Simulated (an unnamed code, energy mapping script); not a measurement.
## CuF2 monolayer: exchange couplings from total energies

How strongly do the moments of CuF2 monolayer couple under r²SCAN+U (3.9 eV)? The plan is to run several orders and fit a Heisenberg model.

Calculated with the unnamed code; r²SCAN with U = 3.9 eV on Cu d, ortho-atomic projectors; plane waves, U on orthogonalised atomic orbitals unless named otherwise, collinear spin, no spin–orbit coupling.

This is a report of a sequence of runs, with most program output left out.

## 1. Set-up

The cell holds 3 atoms: 1 Cu and 2 F. Its edges and angles: a = 3.733 Å, b = 3.733 Å, c = 15.000 Å, α = 90.0°, β = 90.0°, γ = 90.0°. It derives from CuF2. one layer cut from the bulk crystal, unrelaxed, 15 A of vacuum. Vacuum lies along c.

The cell comes from a database of computed structures, and need not be the one that the compound takes in experiment.

A Hubbard U penalises fractional filling of the shell. It raises the cost of virtual hops to the neighbours, so couplings that rest on such hops usually weaken.

## 2. Probe run

One run in the crystal's own cell, under PBEsol with U = 6.6 eV on Cu d, ortho-atomic projectors, shows which elements keep a moment. Transition or f elements with 0.3 μB or more enter the spin model; moments induced on other atoms do not.

input.yaml

```yaml
crystal:
  lattice:
    - [3.732798, 0.0, 0.0]
    - [0.0, 3.732798, 0.0]
    - [0.0, 0.0, 15.0]
  atoms:
    - { symbol: Cu, position: [0.0, 0.0, 0.5], spin: 1.0 }
    - { symbol: F, position: [0.5, 0.0, 0.5] }
    - { symbol: F, position: [0.0, 0.5, 0.5] }
magnetization:
  spin_polarized: true
kpoints:
  mp_grid: { grid: [7, 7, 1] }
hamiltonian:
  xc: pbesol
  hubbard:
    sites: [{ species: Cu, l: d, u_eff: 6.6 }]
    projectors: ortho-atomic
scf:
  occupations: { method: fermi_dirac, width: 0.05 }
output:
  eigenvalues: true
```

Launch:

```
dft run input.yaml --threads 4 --pin off --max-ram 8192MiB --backend cpu --events-out ev --progress --plain --runs-dir out
```

The job ended after 3.2 s (4 threads of Arm Neoverse V2, shared host; peak memory 0.55 GiB; 11 s of CPU time).

Spin moment in the sphere by atom:

```
atom  spin moment in the sphere (μB)
 Cu1                           0.798
  F2                           0.083
  F3                           0.083
```

The run ends ferromagnetic; Cu carries the moments.

## 3. A run to fix the orbital filling

A corrected shell can settle in several orbital fillings. One parallel run, with an occupation width a fifth wider than the orders use, therefore is to supply the occupation matrices. All orders start from them.

input.yaml, the sections that differ from step 2:

```yaml
hamiltonian:
  xc: r2scan
  hubbard:
    sites: [{ species: Cu, l: d, u_eff: 3.9 }]
    projectors: ortho-atomic
scf:
  occupations: { method: fermi_dirac, width: 0.036 }
# crystal, magnetization, kpoints, output: as in step 2
```

Wall time 11 s (4 threads); peak memory 0.95 GiB.

Read from the output:

```yaml
final_state: ferromagnetic
electrons_in_the_corrected_shells: 9.118 e
largest_moment: 0.826 μB
```

## 4. Run 1 (parallel; cell A, 6 atoms)

The parallel order is the zero of energy for this cell and mesh.

input.yaml

```yaml
crystal:
  lattice:
    - [3.732798, 0.0, 0.0]
    - [0.0, 7.465596, 0.0]
    - [0.0, 0.0, 15.0]
  atoms:
    - { symbol: Cu, position: [0.0, 0.0, 0.5], spin: 1.0 }
    - { symbol: Cu, position: [0.0, 0.5, 0.5], spin: 1.0 }
    - { symbol: F, position: [0.5, 0.0, 0.5] }
    - { symbol: F, position: [0.5, 0.5, 0.5] }
    - { symbol: F, position: [0.0, 0.25, 0.5] }
    - { symbol: F, position: [0.0, 0.75, 0.5] }
magnetization:
  spin_polarized: true
kpoints:
  mp_grid: { grid: [7, 4, 1] }
hamiltonian:
  xc: r2scan
  hubbard:
    sites:
      - { species: Cu, l: d, u_eff: 3.9 }
      - { site: 0, l: d, u_eff: 3.9, starting_ns: [{ spin: up, occupation_matrix: cu1_major }, { spin: down, occupation_matrix: cu1_minor }] }
      - { site: 1, l: d, u_eff: 3.9, starting_ns: [{ spin: up, occupation_matrix: cu1_major }, { spin: down, occupation_matrix: cu1_minor }] }
    projectors: ortho-atomic
    occupation_matrices:
      cu1_major:
        matrix:
          - [0.983, 0.0, 0.0, 0.0, 0.0]
          - [0.0, 0.994, 0.0, 0.0, 0.0]
          - [0.0, 0.0, 0.994, 0.0, 0.0]
          - [0.0, 0.0, 0.0, 0.99, 0.0]
          - [0.0, 0.0, 0.0, 0.0, 0.993]
      cu1_minor:
        matrix:
          - [0.98, 0.0, 0.0, 0.0, 0.0]
          - [0.0, 0.995, 0.0, 0.0, 0.0]
          - [0.0, 0.0, 0.995, 0.0, 0.0]
          - [0.0, 0.0, 0.0, 0.201, 0.0]
          - [0.0, 0.0, 0.0, 0.0, 0.993]
scf:
  occupations: { method: fermi_dirac, width: 0.03 }
output:
  eigenvalues: true
  write_density: true
  write_potential: true
  elf: true
  volumetric_format: npy
```

The job ended after 31 s (4 threads; peak memory 2.1 GiB).

Spin moment in the sphere by atom:

```
atom  spin moment in the sphere (μB)
 Cu1                           0.826
 Cu2                           0.826
  F3                           0.079
  F4                           0.079
  F5                           0.079
  F6                           0.079
```

The run ends ferromagnetic.

Spin density in the cb plane at fractional x = 0.000, with atoms of Cu and F within 0.2 Å of it.

Ten even steps from '0' (0.0 e/Å³) to '9' (2.6 e/Å³), each cell a mean:
```
000000000000000000003610000000000000000000
000000000000000000001100000000000000000000
000000000000000000000000000000000000000000
000000000000000000000000000000000000000000
000000000000000000000000000000000000000000
000000000000000000000000000000000000000000
000000000000000000000000000000000000000000
000000000000000000000000000000000000000000
000000000000000000002300000000000000000000
000000000000000000004910000000000000000000
000000000000000000003610000000000000000000
000000000000000000001100000000000000000000
000000000000000000000000000000000000000000
000000000000000000000000000000000000000000
000000000000000000000000000000000000000000
000000000000000000000000000000000000000000
000000000000000000000000000000000000000000
000000000000000000000000000000000000000000
000000000000000000002300000000000000000000
000000000000000000004910000000000000000000
```
Columns run along c (15.0 Å), rows up along b (7.5 Å). Atoms in or near the plane, at fractional coordinates: Cu at (0.50, 0.00), Cu at (0.50, 0.50), F at (0.50, 0.25), F at (0.50, 0.75).

ELF in the cb plane at fractional x = 0.000, with atoms of Cu and F within 0.2 Å of it. It is the smooth field of the valence electrons, not physical close to the nuclei.

Ten even steps from '0' (0.00) to '9' (0.83), each cell a mean:
```
000000000000000001126742110000000000000000
000000000000000000111111000000000000000000
000000000000000000124432000000000000000000
000000000000000001489886300000000000000000
000000000000000002698698410000000000000000
000000000000000002698798410000000000000000
000000000000000000257764100000000000000000
000000000000000000011111000000000000000000
000000000000000001123421100000000000000000
000000000000000001237952110000000000000000
000000000000000001126742110000000000000000
000000000000000000111111000000000000000000
000000000000000000124432000000000000000000
000000000000000001489886300000000000000000
000000000000000002698698410000000000000000
000000000000000002698798410000000000000000
000000000000000000257764100000000000000000
000000000000000000011111000000000000000000
000000000000000001123421100000000000000000
000000000000000001237952110000000000000000
```
Columns run along c (15.0 Å), rows up along b (7.5 Å). Atoms in or near the plane, at fractional coordinates: Cu at (0.50, 0.00), Cu at (0.50, 0.50), F at (0.50, 0.25), F at (0.50, 0.75).

## 5. Run 2 (compensated +−; cell A, 6 atoms)

This order reverses 2 of the 4 neighbours at 3.73 Å, 4 of the 4 neighbours at 5.28 Å and 0 of the 4 neighbours at 7.47 Å, counted for an average magnetic atom.

input.yaml: that of step 4 with these lines changed.

```diff
@@ -7,3 +7,3 @@
     - { symbol: Cu, position: [0.0, 0.0, 0.5], spin: 1.0 }
-    - { symbol: Cu, position: [0.0, 0.5, 0.5], spin: 1.0 }
+    - { symbol: Cu, position: [0.0, 0.5, 0.5], spin: -1.0 }
     - { symbol: F, position: [0.5, 0.0, 0.5] }
@@ -22,3 +22,3 @@
       - { site: 0, l: d, u_eff: 3.9, starting_ns: [{ spin: up, occupation_matrix: cu1_major }, { spin: down, occupation_matrix: cu1_minor }] }
-      - { site: 1, l: d, u_eff: 3.9, starting_ns: [{ spin: up, occupation_matrix: cu1_major }, { spin: down, occupation_matrix: cu1_minor }] }
+      - { site: 1, l: d, u_eff: 3.9, starting_ns: [{ spin: up, occupation_matrix: cu1_minor }, { spin: down, occupation_matrix: cu1_major }] }
     projectors: ortho-atomic
```

Run time: 21 s. Hardware: 4 threads; peak memory 2.1 GiB; 80 s of CPU time.

Spin moment in the sphere by atom:

```
atom  spin moment in the sphere (μB)
 Cu1                           0.800
 Cu2                          -0.800
  F3                           0.072
  F4                          -0.072
  F5                           0.000
  F6                           0.000
```

The run ends antiferromagnetic, 52.96 meV a magnetic atom below the parallel order of its cell.

Spin density in the cb plane at fractional x = 0.000, with atoms of Cu and F within 0.2 Å of it.

Ten even steps from '0' (-2.5 e/Å³) to '9' (2.5 e/Å³), each cell a mean:
```
444445555444445444446854444455555444455555
444445555444444444455554444444555444455555
444455554444444444445544444444444444445555
555554444555444444455554444444444555544444
555554444555554444555555544444444555544444
444445555444455555544444555555555444455555
444454555555555555555555555555555554545455
555554444555555555544445555555555555544444
555554444555555555543345555544444555544444
555554444555554455552045555544444555544444
555554444555554555553145555544444555544444
555554444555555555544445555555444555544444
555544445555555555554455555555555555554444
444445555444555555544445555555555444455555
444445555444445555444444455555555444455555
555554444555544444455555444444444555544444
555545444444444444444444444444444445454544
444445555444444444455554444444444444455555
444445555444444444456654444455555444455555
444445555444445544447954444455555444455555
```
Columns run along c (15.0 Å), rows up along b (7.5 Å). Atoms in or near the plane, at fractional coordinates: Cu at (0.50, 0.00), Cu at (0.50, 0.50), F at (0.50, 0.25), F at (0.50, 0.75).

ELF in the cb plane at fractional x = 0.000, with atoms of Cu and F within 0.2 Å of it. It is the smooth field of the valence electrons, not physical close to the nuclei.

Ten even steps from '0' (0.00) to '9' (0.83), each cell a mean:
```
000000000000000001126742110000000000000000
000000000000000000111111000000000000000000
000000000000000000124432000000000000000000
000000000000000001488886300000000000000000
000000000000000002698698410000000000000000
000000000000000002698798410000000000000000
000000000000000000257764100000000000000000
000000000000000000011111000000000000000000
000000000000000001123431100000000000000000
000000000000000001237952110000000000000000
000000000000000001126742110000000000000000
000000000000000000111111000000000000000000
000000000000000000124432000000000000000000
000000000000000001488886300000000000000000
000000000000000002698698410000000000000000
000000000000000002698798410000000000000000
000000000000000000257764100000000000000000
000000000000000000011111000000000000000000
000000000000000001123431100000000000000000
000000000000000001237952110000000000000000
```
Columns run along c (15.0 Å), rows up along b (7.5 Å). Atoms in or near the plane, at fractional coordinates: Cu at (0.50, 0.00), Cu at (0.50, 0.50), F at (0.50, 0.25), F at (0.50, 0.75).

## 6. Parallel start in cell B (6 atoms)

The parallel order again, as the reference for this cell.

This run holds the same structure in another cell (a 3.733 → 5.279 Å, γ 90.0 → 45.0°).

input.yaml

```yaml
crystal:
  lattice:
    - [3.732798, 3.732798, 0.0]
    - [0.0, 7.465596, 0.0]
    - [0.0, 0.0, 15.0]
  atoms:
    - { symbol: Cu, position: [0.0, 0.0, 0.5], spin: 1.0 }
    - { symbol: Cu, position: [0.0, 0.5, 0.5], spin: 1.0 }
    - { symbol: F, position: [0.5, 0.75, 0.5] }
    - { symbol: F, position: [0.5, 0.25, 0.5] }
    - { symbol: F, position: [0.0, 0.25, 0.5] }
    - { symbol: F, position: [0.0, 0.75, 0.5] }
magnetization:
  spin_polarized: true
kpoints:
  mp_grid: { grid: [7, 7, 1] }
hamiltonian:
  xc: r2scan
  hubbard:
    sites:
      - { species: Cu, l: d, u_eff: 3.9 }
      - { site: 0, l: d, u_eff: 3.9, starting_ns: [{ spin: up, occupation_matrix: cu1_major }, { spin: down, occupation_matrix: cu1_minor }] }
      - { site: 1, l: d, u_eff: 3.9, starting_ns: [{ spin: up, occupation_matrix: cu1_major }, { spin: down, occupation_matrix: cu1_minor }] }
    projectors: ortho-atomic
    occupation_matrices:
      cu1_major:
        matrix:
          - [0.983, 0.0, 0.0, 0.0, 0.0]
          - [0.0, 0.994, 0.0, 0.0, 0.0]
          - [0.0, 0.0, 0.994, 0.0, 0.0]
          - [0.0, 0.0, 0.0, 0.99, 0.0]
          - [0.0, 0.0, 0.0, 0.0, 0.993]
      cu1_minor:
        matrix:
          - [0.98, 0.0, 0.0, 0.0, 0.0]
          - [0.0, 0.995, 0.0, 0.0, 0.0]
          - [0.0, 0.0, 0.995, 0.0, 0.0]
          - [0.0, 0.0, 0.0, 0.201, 0.0]
          - [0.0, 0.0, 0.0, 0.0, 0.993]
scf:
  occupations: { method: fermi_dirac, width: 0.03 }
output:
  eigenvalues: true
```

Run time: 25 s. Hardware: 4 threads; peak memory 2.1 GiB; 97 s of CPU time.

The run ends ferromagnetic. For each magnetic atom its energy differs from the parallel run of the first cell by -0.01 meV, an error that one common reference would have brought in.

## 7. Order 4: compensated +−, cell B of 6 atoms

This order reverses 4 of the 4 neighbours at 3.73 Å, 0 of the 4 neighbours at 5.28 Å and 0 of the 4 neighbours at 7.47 Å, counted for an average magnetic atom.

input.yaml: that of step 6 with these lines changed.

```diff
@@ -7,3 +7,3 @@
     - { symbol: Cu, position: [0.0, 0.0, 0.5], spin: 1.0 }
-    - { symbol: Cu, position: [0.0, 0.5, 0.5], spin: 1.0 }
+    - { symbol: Cu, position: [0.0, 0.5, 0.5], spin: -1.0 }
     - { symbol: F, position: [0.5, 0.75, 0.5] }
@@ -22,3 +22,3 @@
       - { site: 0, l: d, u_eff: 3.9, starting_ns: [{ spin: up, occupation_matrix: cu1_major }, { spin: down, occupation_matrix: cu1_minor }] }
-      - { site: 1, l: d, u_eff: 3.9, starting_ns: [{ spin: up, occupation_matrix: cu1_major }, { spin: down, occupation_matrix: cu1_minor }] }
+      - { site: 1, l: d, u_eff: 3.9, starting_ns: [{ spin: up, occupation_matrix: cu1_minor }, { spin: down, occupation_matrix: cu1_major }] }
     projectors: ortho-atomic
```

The job ended after 15 s (4 threads; peak memory 2.1 GiB; 58 s of CPU time).

The run ends antiferromagnetic, 98.28 meV a magnetic atom below the parallel order of its cell.

## 8. Parallel start in cell C (9 atoms)

A new cell needs its own zero of energy.

input.yaml

```yaml
crystal:
  lattice:
    - [3.732798, 3.732798, 0.0]
    - [0.0, 11.198394, 0.0]
    - [0.0, 0.0, 15.0]
  atoms:
    - { symbol: Cu, position: [0.0, 0.0, 0.5], spin: 1.0 }
    - { symbol: Cu, position: [0.0, 0.333333333, 0.5], spin: 1.0 }
    - { symbol: Cu, position: [0.0, 0.666666667, 0.5], spin: 1.0 }
    - { symbol: F, position: [0.5, 0.833333333, 0.5] }
    - { symbol: F, position: [0.5, 0.166666667, 0.5] }
    - { symbol: F, position: [0.5, 0.5, 0.5] }
    - { symbol: F, position: [0.0, 0.166666667, 0.5] }
    - { symbol: F, position: [0.0, 0.5, 0.5] }
    - { symbol: F, position: [0.0, 0.833333333, 0.5] }
magnetization:
  spin_polarized: true
kpoints:
  mp_grid: { grid: [7, 7, 1] }
hamiltonian:
  xc: r2scan
  hubbard:
    sites:
      - { species: Cu, l: d, u_eff: 3.9 }
      - { site: 0, l: d, u_eff: 3.9, starting_ns: [{ spin: up, occupation_matrix: cu1_major }, { spin: down, occupation_matrix: cu1_minor }] }
      - { site: 1, l: d, u_eff: 3.9, starting_ns: [{ spin: up, occupation_matrix: cu1_major }, { spin: down, occupation_matrix: cu1_minor }] }
      - { site: 2, l: d, u_eff: 3.9, starting_ns: [{ spin: up, occupation_matrix: cu1_major }, { spin: down, occupation_matrix: cu1_minor }] }
    projectors: ortho-atomic
    occupation_matrices:
      cu1_major:
        matrix:
          - [0.983, 0.0, 0.0, 0.0, 0.0]
          - [0.0, 0.994, 0.0, 0.0, 0.0]
          - [0.0, 0.0, 0.994, 0.0, 0.0]
          - [0.0, 0.0, 0.0, 0.99, 0.0]
          - [0.0, 0.0, 0.0, 0.0, 0.993]
      cu1_minor:
        matrix:
          - [0.98, 0.0, 0.0, 0.0, 0.0]
          - [0.0, 0.995, 0.0, 0.0, 0.0]
          - [0.0, 0.0, 0.995, 0.0, 0.0]
          - [0.0, 0.0, 0.0, 0.201, 0.0]
          - [0.0, 0.0, 0.0, 0.0, 0.993]
scf:
  occupations: { method: fermi_dirac, width: 0.03 }
output:
  eigenvalues: true
```

Run time: 68 s. Hardware: 4 threads; peak memory 3.8 GiB; 4.5 min of CPU time.

The run ends ferromagnetic. For each magnetic atom its energy differs from the parallel run of the first cell by 0.00 meV, an error that one common reference would have brought in.

## 9. Uncompensated ++− start in cell C (9 atoms)

This order reverses 2.67 of the 4 neighbours at 3.73 Å, 1.33 of the 4 neighbours at 5.28 Å and 2.67 of the 4 neighbours at 7.47 Å, counted for an average magnetic atom.

input.yaml: that of step 8 with these lines changed.

```diff
@@ -8,3 +8,3 @@
     - { symbol: Cu, position: [0.0, 0.333333333, 0.5], spin: 1.0 }
-    - { symbol: Cu, position: [0.0, 0.666666667, 0.5], spin: 1.0 }
+    - { symbol: Cu, position: [0.0, 0.666666667, 0.5], spin: -1.0 }
     - { symbol: F, position: [0.5, 0.833333333, 0.5] }
@@ -26,3 +26,3 @@
       - { site: 1, l: d, u_eff: 3.9, starting_ns: [{ spin: up, occupation_matrix: cu1_major }, { spin: down, occupation_matrix: cu1_minor }] }
-      - { site: 2, l: d, u_eff: 3.9, starting_ns: [{ spin: up, occupation_matrix: cu1_major }, { spin: down, occupation_matrix: cu1_minor }] }
+      - { site: 2, l: d, u_eff: 3.9, starting_ns: [{ spin: up, occupation_matrix: cu1_minor }, { spin: down, occupation_matrix: cu1_major }] }
     projectors: ortho-atomic
```

Elapsed: 71 s, on 4 threads; peak memory 3.8 GiB; 4.6 min of CPU time.

The run ends ferrimagnetic, 68.89 meV a magnetic atom below the parallel order of its cell.

## 10. Order 7: parallel, cell D of 9 atoms

This run holds the same structure in another cell (a 5.279 → 3.733 Å, γ 45.0 → 90.0°).

input.yaml: that of step 9 with these lines changed.

```diff
@@ -2,3 +2,3 @@
   lattice:
-    - [3.732798, 3.732798, 0.0]
+    - [3.732798, 0.0, 0.0]
     - [0.0, 11.198394, 0.0]
@@ -8,6 +8,6 @@
     - { symbol: Cu, position: [0.0, 0.333333333, 0.5], spin: 1.0 }
-    - { symbol: Cu, position: [0.0, 0.666666667, 0.5], spin: -1.0 }
-    - { symbol: F, position: [0.5, 0.833333333, 0.5] }
-    - { symbol: F, position: [0.5, 0.166666667, 0.5] }
-    - { symbol: F, position: [0.5, 0.5, 0.5] }
+    - { symbol: Cu, position: [0.0, 0.666666667, 0.5], spin: 1.0 }
+    - { symbol: F, position: [0.5, 0.0, 0.5] }
+    - { symbol: F, position: [0.5, 0.333333333, 0.5] }
+    - { symbol: F, position: [0.5, 0.666666667, 0.5] }
     - { symbol: F, position: [0.0, 0.166666667, 0.5] }
@@ -18,3 +18,3 @@
 kpoints:
-  mp_grid: { grid: [7, 7, 1] }
+  mp_grid: { grid: [7, 3, 1] }
 hamiltonian:
@@ -26,3 +26,3 @@
       - { site: 1, l: d, u_eff: 3.9, starting_ns: [{ spin: up, occupation_matrix: cu1_major }, { spin: down, occupation_matrix: cu1_minor }] }
-      - { site: 2, l: d, u_eff: 3.9, starting_ns: [{ spin: up, occupation_matrix: cu1_minor }, { spin: down, occupation_matrix: cu1_major }] }
+      - { site: 2, l: d, u_eff: 3.9, starting_ns: [{ spin: up, occupation_matrix: cu1_major }, { spin: down, occupation_matrix: cu1_minor }] }
     projectors: ortho-atomic
```

Wall time 39 s (4 threads); peak memory 3 GiB; 2.5 min of CPU time.

The run ends ferromagnetic. For each magnetic atom its energy differs from the parallel run of the first cell by 0.01 meV, an error that one common reference would have brought in.

(Continued in part 2 of 2.)

[Logs and program files are shortened in this print: banners, set-up blocks, solver, clock and traceback lines can be left out without a mark of their own.]

[Logs are printed without paths, hosts, clocks, repeated set-up lines and the standing remarks that a program may print on its own settings, such as how far it seeks lower states.]

[Hosts, paths, dates, database ids (printed as entryN), source tags and the programs' standing remarks are cut or masked in the printed files.]

[Where a cell is said to come from a database of computed structures, the database is the Materials Project.]
